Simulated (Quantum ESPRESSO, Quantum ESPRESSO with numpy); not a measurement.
# AlGaN2 ([0001] superlattice of 2 + 2 bilayers, cell built by hand): Seebeck coefficient, 300 K against p-type doping, fitted and tested on a withheld row

The structure was built from a prototype and need not be the compound's stable phase.

System: AlGaN2 ([0001] superlattice of 2 + 2 bilayers, cell built by hand), 2 Ga, 2 Al and 4 N in the cell, space group P3m1. Cell as run: a = 3.147, b = 3.147, c = 10.186 Å, angles 90.0, 90.0, 120.0°, 8 atoms.

Method: DFT PBEsol, scalar-relativistic, plane waves, GBRV ultrasoft pseudopotentials (Quantum ESPRESSO 7.5). Settings shared by all rows: cutoff 45 Ry. Semilocal functionals usually give gaps that are too small, and light masses that are too light along with them. Spin–orbit coupling is left out, which can shift and split bands of the heavier elements. The cell was built by hand with ideal stacking and relaxed free-standing, without a substrate.

Mean of the diagonal.

Results; the value marked ? is withheld:

```tsv
p-type doping (cm⁻³)	Seebeck coefficient, 300 K (μV/K)
1.000e17	810.5
1.000e18	?
3.000e18	517.5
1.000e19	414.0
3.000e19	320.1
1.000e20	219.7
3.000e20	139.6
1.000e21	99.6
```

**Question.** What Seebeck coefficient, 300 K should the row at p-type doping = 1.000e18 cm⁻³ hold? Fit a suitable law to the other rows.

**Law.** For a non-degenerate semiconductor the Seebeck coefficient moves by (k/e) ln 10 = 198 μV/K for each decade of carriers, a straight line in log10 n. Only rows with |S| over 200 μV/K (a picked bound, near the onset of degeneracy) and past any maximum of |S| are used. In symbols, S = c0 + c1 log10 n, with Seebeck coefficient, 300 K in μV/K.

**Fit.** Least squares on 5 rows: the means are 18.7908 for log10 n and 456.36 for the value; the sums about the means are Sxx = 5.28223 and Sxy = -1041.91. So c1 = Sxy/Sxx = -197.248 and c0 = 456.36 − c1 × 18.7908 = 4162.81.

```tsv
p-type doping (cm⁻³)	log10 n	computed	fit	computed − fit
1.000e17	17	810.5	809.59	0.91
3.000e18	18.477	517.5	518.26	-0.76
1.000e19	19	414.0	415.10	-1.10
3.000e19	19.477	320.1	321.01	-0.91
1.000e20	20	219.7	217.85	1.85
```

The slope is -197 μV/K a decade, 99 % of the non-degenerate 198.

**Prediction.** At p-type doping = 1.000e18 cm⁻³, log10 n = 18, so the law predicts 612.35 μV/K. The computed value is 612.1 μV/K, 0.25 below the prediction (under 0.1 % of it). The row lies between fitted rows, so this is an interpolation. The miss is smaller than the rms residual of the fit, 1.17.

Measured cost of this study's runs, whether or not they are used above (Quantum ESPRESSO's pw.x, PBEsol, AlGaN2, 8 atoms, cutoff 45 Ry), all on 4 MPI ranks of Arm Neoverse V1, shared host:

| run | k-mesh | dense mesh | runs | wall time |
| --- | --- | --- | --- | --- |
| SCF | 6×6×2 | – | 1 | 16 s |
| cell relaxation | 9×9×2 | – | 1 | 3 min |
| SCF | 9×9×2 | – | 1 | 24 s |
| states at fixed density | 18×18×4 | 18×18×4 | 1 | 80 s |
| bands at fixed density | – | – | 2 | 42 to 51 s each |

Each time is that of one step. Some steps read the files of earlier runs, which need not all be listed here.

[Launcher and loader lines and one remark on files are left out of these logs.]

[Logs are printed without paths, hosts, clocks, repeated set-up lines and the standing remarks that a program may print on its own settings, such as how far it seeks lower states.]

[Hosts, paths, dates, database ids (printed as entryN), source tags and the programs' standing remarks are cut or masked in the printed files.]
